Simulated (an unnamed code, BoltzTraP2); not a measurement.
## SrTlI3 (invented, perovskite type): band edges, effective masses and transport

How do electrons and holes move in SrTlI3 (invented, perovskite type)? Find the band edges, their curvature and the transport coefficients against doping.

Method: DFT PBEsol, scalar-relativistic, plane waves, PAW, in the unnamed code.

This is a report of a sequence of runs, with most program output left out.

### Step 1. Set-up

It takes space group Pm-3m (No. 221, cubic). The conventional cell has a = 6.760 Å, b = 6.760 Å, c = 6.760 Å, α = 90.00°, β = 90.00°, γ = 90.00°. Tl has 12 I at 4.78 Å nearest. Nearest to Sr lie 6 I at 3.38 Å. Nearest to I lie 2 Sr at 3.38 Å. Farther neighbours and most contacts between anions are not listed.

### Step 2. A first look on a coarse mesh

A coarse mesh with broad smearing shows cheaply whether there is a gap and how far the cell is from rest. The later settings follow from it.

Contents of input.yaml:

```yaml
crystal:
  lattice:
    - [6.76, 0.0, 0.0]
    - [0.0, 6.76, 0.0]
    - [0.0, 0.0, 6.76]
  atoms:
    - { symbol: Tl, position: [0.0, 0.0, 0.0] }
    - { symbol: Sr, position: [0.5, 0.5, 0.5] }
    - { symbol: I, position: [0.5, 0.5, 0.0] }
    - { symbol: I, position: [0.5, 0.0, 0.5] }
    - { symbol: I, position: [0.0, 0.5, 0.5] }
kpoints:
  mp_grid: { grid: [4, 4, 4] }
hamiltonian:
  xc: pbesol
scf:
  occupations: { method: gaussian, width: 0.1 }
output:
  forces: true
  stress: true
  eigenvalues: true
```

Run with:

```sh
$ dft run input.yaml --threads 4 --pin off --max-ram 9216MiB --backend cpu --events-out ev --progress --plain --runs-dir out
```

The job ended after 2.6 s (4 threads of Intel Xeon 6975P-C (Granite Rapids), shared host; peak memory 0.74 GiB; 6.7 s of CPU time).

This step gave:

```
free energy                         : -37089.5816 eV
pressure                            : -2.076 GPa
energy per atom                     : -7417.9163 eV
volume per atom                     : 61.78 Å³
VBM k                               : -0.5, -0.5, -0.5
CBM k                               : 0, 0, -0.5
gap on the ground-state mesh        : 2.402 eV
direct gap on the ground-state mesh : 2.694 eV
```

The cell starts stretched (-2.1 GPa), and the mesh shows a gap of 2.40 eV.

### Step 3. Relaxing the structure, k-mesh 4×4×4

Band edges move by tens of meV for each per cent of volume, so cell and ions are relaxed before anything is read from the bands.

input.yaml: that of step 2 with these lines changed.

```diff
@@ -16,3 +16,3 @@
 scf:
-  occupations: { method: gaussian, width: 0.1 }
+  occupations: { method: gaussian, width: 0.02 }
 output:
@@ -21 +21,6 @@
   eigenvalues: true
+relax:
+  adjacent_minimum: "off"
+  f_tol: 0.005
+  max_steps: 80
+  cell: { stress_tol: 0.05 }
```

It took 12 s on 4 threads; peak memory 0.79 GiB.

Relaxation path:

```
step  energy less that of the first step (eV)  largest force component (eV/Å)  pressure (GPa)  volume (Å³)
   1                                   0.0000                          0.0000           -2.08       308.92
   2                                  -0.2329                          0.0000           -1.74       289.62
   3                                  -0.5141                          0.0000           -0.17       248.46
   4                                  -0.5158                          0.0000            0.06       244.63
   5                                  -0.5159                          0.0000            0.00       245.67
  6*                                  -0.5121                          0.0000           -0.01       245.67
```

Relaxation steps marked * repeat the geometry before them on a plane-wave basis chosen anew for their cell, so energy and pressure can jump there.

The run keeps the 48 symmetry operations that it works with, so distortions that break them were not tested.

```
conventional cell, symmetrised  before  after   change
                         a (Å)   6.760  6.263   -7.4 %
                         b (Å)   6.760  6.263   -7.4 %
                         c (Å)   6.760  6.263   -7.4 %
              volume (Å³/atom)   61.78  49.13  -20.5 %
```

The relaxed structure:

```xyz
5
Lattice="6.2630 0.0000 0.0000 0.0000 6.2630 0.0000 0.0000 0.0000 6.2630" Properties=species:S:1:pos:R:3 pbc="T T T"
Tl    0.0000    0.0000    0.0000
Sr    3.1315    3.1315    3.1315
I     3.1315    3.1315    0.0000
I     3.1315    0.0000    3.1315
I     0.0000    3.1315    3.1315
```

Numbers from this step:

* free energy: -37090.0937 eV
* pressure: -0.01397 GPa
* energy per atom: -7418.0187 eV
* volume per atom: 49.13 Å³
* gap on the ground-state mesh: 2.470 eV
* direct gap on the ground-state mesh: 2.811 eV

The relaxation ends with a pressure of -0.01 GPa.

### Step 4. Relaxation, k-mesh 6×6×6

This relaxation starts from the cell in which the run before ended, with a plane-wave basis chosen for that cell.

input.yaml: that of step 3 with these lines changed.

```diff
@@ -2,5 +2,5 @@
   lattice:
-    - [6.76, 0.0, 0.0]
-    - [0.0, 6.76, 0.0]
-    - [0.0, 0.0, 6.76]
+    - [6.2629892074, 0.0, 0.0]
+    - [0.0, 6.2629892074, 0.0]
+    - [0.0, 0.0, 6.2629892074]
   atoms:
@@ -12,3 +12,3 @@
 kpoints:
-  mp_grid: { grid: [4, 4, 4] }
+  mp_grid: { grid: [6, 6, 6] }
 hamiltonian:
```

It took 5.5 s on 4 threads; peak memory 0.76 GiB; 20 s of CPU time.

Little changed from the start: no atom moved by 0.005 Å and no cell edge by 0.1 %.

This step gave:

```yaml
free_energy: -37090.0944 eV
pressure: -0.01630 GPa
energy_per_atom: -7418.0189 eV
```

### Step 5. Tight relaxation

The runs that follow take small differences, which need a base closer to rest than an ordinary relaxation gives.

input.yaml: that of step 4 with these lines changed.

```diff
@@ -16,3 +16,3 @@
 scf:
-  occupations: { method: gaussian, width: 0.02 }
+  occupations: { method: fixed }
 output:
@@ -23,4 +23,4 @@
   adjacent_minimum: "off"
-  f_tol: 0.005
-  max_steps: 80
-  cell: { stress_tol: 0.05 }
+  f_tol: 0.001
+  max_steps: 60
+  cell: { stress_tol: 0.01 }
```

Wall time 10 s (4 threads); peak memory 0.75 GiB; 37 s of CPU time.

Little changed from the start: no atom moved by 0.005 Å and no cell edge by 0.1 %.

Numbers from this step:

```
pressure        : -0.009117 GPa
volume per atom : 49.11 Å³
```

### Step 6. Bands over the whole zone

Transport needs the bands over the whole zone. They are solved at fixed density on 8×8×8 points, with empty bands.

Contents of input.yaml:

```yaml
crystal:
  lattice:
    - [6.2620206224, 0.0, 0.0]
    - [0.0, 6.2620206224, 0.0]
    - [0.0, 0.0, 6.2620206224]
  atoms:
    - { symbol: Tl, position: [0.0, 0.0, 0.0] }
    - { symbol: Sr, position: [0.5, 0.5, 0.5] }
    - { symbol: I, position: [0.5, 0.5, 0.0] }
    - { symbol: I, position: [0.5, 0.0, 0.5] }
    - { symbol: I, position: [0.0, 0.5, 0.5] }
kpoints:
  mp_grid: { grid: [6, 6, 6] }
  band_path:
    path:
      - [[0.0, 0.0, 0.0], [0.0, 0.5, 0.0], [0.5, 0.5, 0.0], [0.0, 0.0, 0.0], [0.5, 0.5, 0.5], [0.0, 0.5, 0.0]]
      - [[0.5, 0.5, 0.5], [0.5, 0.5, 0.0]]
    npoints: 8
hamiltonian:
  xc: pbesol
scf:
  occupations: { method: gaussian, width: 0.01 }
  n_extra_bands: 11
output:
  eigenvalues: true
  boltztrap: { nscf_kmesh: [8, 8, 8] }
checkpoint:
  read: start.run
  write: ck
  compress: false
  write_wavefunctions: false
  write_every: 100000
```

The job ended after 7.1 s (4 threads; peak memory 0.72 GiB).

Numbers from this step:

- free energy: -37090.0945 eV

The electronic bands at the labelled points (eV, zero at the Fermi level of the run; v1 is the highest filled band, c1 the lowest empty one):

```
    point     v4     v3     v2     v1    c1    c2    c3    c4
        Γ  -1.82  -1.55  -1.55  -1.55  2.42  2.42  2.42  2.81
  halfway  -1.93  -1.88  -1.61  -1.61  1.70  2.20  2.20  2.85
        X  -2.08  -1.94  -1.60  -1.60  1.24  2.02  2.02  2.91
  halfway  -2.16  -1.98  -1.83  -1.51  1.59  1.78  1.98  3.46
        M  -2.27  -2.18  -2.18  -1.24  1.57  1.96  1.96  4.25
  halfway  -1.95  -1.92  -1.77  -1.60  1.59  1.98  2.14  3.43
        Γ  -1.82  -1.55  -1.55  -1.55  2.42  2.42  2.42  2.81
  halfway  -2.37  -1.62  -1.62  -1.55  1.39  2.19  2.19  3.77
        R  -2.67  -1.24  -1.24  -1.24  2.38  2.38  2.38  4.50
  halfway  -2.44  -1.61  -1.58  -1.45  1.72  1.80  2.23  3.84
        X  -2.08  -1.94  -1.60  -1.60  1.24  2.02  2.02  2.91
jump to R  -2.67  -1.24  -1.24  -1.24  2.38  2.38  2.38  4.50
  halfway  -2.54  -1.53  -1.53  -1.24  1.95  2.11  2.11  4.48
        M  -2.27  -2.18  -2.18  -1.24  1.57  1.96  1.96  4.25
```

On this path the gap is indirect, 2.47 eV, with the valence top at R and the conduction bottom at X. The least direct gap is 2.81 eV.

### Step 7. Search between mesh points

An extremum need not lie on a mesh point. Small steps around each candidate give slope and curvature, and a Newton step moves towards the true extremum.

input.yaml, the sections that differ from step 6:

```yaml
kpoints:
  mp_grid: { grid: [6, 6, 6] }
output:
  eigenvalues: true
  eigenstates:
    kpoints:
      - [0.25, 0.25, 0.25]
      - [0.3125, 0.25, 0.25]
      - [0.25, 0.3125, 0.25]
      - [0.25, 0.25, 0.3125]
      - [0.294194174, 0.294194174, 0.25]
      - [0.294194174, 0.205805826, 0.25]
      - [0.294194174, 0.25, 0.294194174]
      - [0.294194174, 0.25, 0.205805826]
      - [0.25, 0.294194174, 0.294194174]
      - [0.25, 0.294194174, 0.205805826]
      - [0.1875, 0.25, 0.25]
      - [0.25, 0.1875, 0.25]
      - [0.25, 0.25, 0.1875]
      - [0.205805826, 0.205805826, 0.25]
      - [0.205805826, 0.294194174, 0.25]
      - [0.205805826, 0.25, 0.205805826]
      - [0.205805826, 0.25, 0.294194174]
      - [0.25, 0.205805826, 0.205805826]
      - [0.25, 0.205805826, 0.294194174]
# crystal, hamiltonian, scf, checkpoint: as in step 6
```

Elapsed: 4.2 s, on 4 threads; peak memory 0.71 GiB.

### Step 8. Locating the extrema

input.yaml, the sections that differ from step 7:

```yaml
output:
  eigenvalues: true
  eigenstates:
    kpoints:
      - [0.242948987, 0.242948987, 0.242948987]
      - [0.26378232, 0.242948987, 0.242948987]
      - [0.242948987, 0.26378232, 0.242948987]
      - [0.242948987, 0.242948987, 0.26378232]
      - [0.257680378, 0.257680378, 0.242948987]
      - [0.257680378, 0.228217595, 0.242948987]
      - [0.257680378, 0.242948987, 0.257680378]
      - [0.257680378, 0.242948987, 0.228217595]
      - [0.242948987, 0.257680378, 0.257680378]
      - [0.242948987, 0.257680378, 0.228217595]
      - [0.222115653, 0.242948987, 0.242948987]
      - [0.242948987, 0.222115653, 0.242948987]
      - [0.242948987, 0.242948987, 0.222115653]
      - [0.228217595, 0.228217595, 0.242948987]
      - [0.228217595, 0.257680378, 0.242948987]
      - [0.228217595, 0.242948987, 0.228217595]
      - [0.228217595, 0.242948987, 0.257680378]
      - [0.242948987, 0.228217595, 0.228217595]
      - [0.242948987, 0.228217595, 0.257680378]
# crystal, kpoints, hamiltonian, scf, checkpoint: as in step 7
```

Wall time 4 s (4 threads); peak memory 0.72 GiB; 14 s of CPU time.

### Step 9. Curvature at the band edges

The curvature is taken from levels at small steps around each extremum, in 13 directions and at two step lengths.

input.yaml, the sections that differ from step 8:

```yaml
output:
  eigenvalues: true
  eigenstates:
    kpoints:
      - [0.0, 0.0, -0.5]
      - [0.007973052, 0.0, -0.5]
      - [0.0, 0.007973052, -0.5]
      - [0.0, 0.0, -0.492026948]
      - [0.005637799, 0.005637799, -0.5]
      - [0.005637799, -0.005637799, -0.5]
      - [0.005637799, 0.0, -0.494362201]
      - [0.005637799, 0.0, -0.505637799]
      [... 257 more points cut here ...]
# crystal, kpoints, hamiltonian, scf, checkpoint: as in step 8
```

It took 24 s on 4 threads; peak memory 1.7 GiB.

Numbers from this step:

| Quantity | Value |
| --- | --- |
| gap | 2.47 eV |
| least direct gap at the extrema | 2.811 eV |

Principal masses from central differences at 0.008 and 0.03 1/Å; none where several bands meet, where no mass tensor could be fitted or where the gap at the point is too small for a parabola. Band extrema:

```
      band     point      k1      k2      k3  valleys in the zone  degeneracy  E - E_VBM (eV)  direct gap there (eV)  m1 (m_e)  m2 (m_e)  m3 (m_e)  DOS mass of one valley (m_e)  conductivity mass (m_e)  non-parabolicity (1/eV)
conduction         X       0       0    -0.5                    3           1            2.47                  2.839     0.464     0.537     0.537                         0.512                     0.51                        -
conduction  Γ-R 0.49  0.2432  0.2432  0.2432                    8           1           2.623                  2.948      0.37     0.881     0.881                          0.66                    0.603                        -
conduction         M       0    -0.5    -0.5                    3           1           2.807                  2.811     0.531     0.964     0.964                          0.79                    0.758                        -
   valence         R    -0.5    -0.5    -0.5                    1           3               0                  3.611         -         -         -                             -                        -                        -
   valence         Γ       0       0       0                    1           3         -0.3201                  3.979         -         -         -                             -                        -                        -
```

Cartesian directions of the cell. Directional masses, by row:

```
      band     point  branch from the edge  offset from the edge (eV)  m along 100 (m_e)  m along 010 (m_e)  m along 001 (m_e)  m along 110 (m_e)  m along 101 (m_e)  m along 011 (m_e)  m along 111 (m_e)
conduction         X                     1                          0              0.537              0.537              0.464              0.537              0.498              0.498              0.511
conduction  Γ-R 0.49                     1                          0              0.601              0.601              0.601              0.458              0.458              0.458               0.37
conduction         M                     1                          0              0.527              0.959              0.959              0.687              0.687              0.959               0.76
   valence         R                     1                          0                  -                  -                  -               2.27               2.27               2.27               1.72
   valence         R                     2                          0              0.797              0.797              0.797               1.21               1.21               1.21               1.03
   valence         R                     3                          0              0.797              0.797              0.797                0.8                0.8                0.8               1.03
   valence         Γ                     1                          0               1.93               1.93               1.93                1.9                1.9                1.9               1.28
   valence         Γ                     2                          0               1.93               1.93               1.93               1.09               1.09               1.09               1.28
   valence         Γ                     3                          0               0.39               0.39               0.39              0.462              0.462              0.462              0.491
```

Band alignment, in eV, zero at the valence-band maximum:

```
                     energy (eV)
       conduction X         2.47
conduction Γ-R 0.49         2.62
       conduction M         2.81
          valence R         0.00
          valence R         0.00
          valence R         0.00
          valence Γ        -0.32
          valence Γ        -0.32
          valence Γ        -0.32
```

The refined gap is 2.470 eV, within a few meV of the value on the ground-state mesh. The valence top is threefold here, which spin–orbit coupling would split.

(Continued in part 2 of 3.)

[Launcher and loader lines and one remark on files are left out of these logs.]

[Logs are printed without paths, hosts, clocks, repeated set-up lines and the standing remarks that a program may print on its own settings, such as how far it seeks lower states.]

[Hosts, paths, dates, database ids (printed as entryN), source tags and the programs' standing remarks are cut or masked in the printed files.]
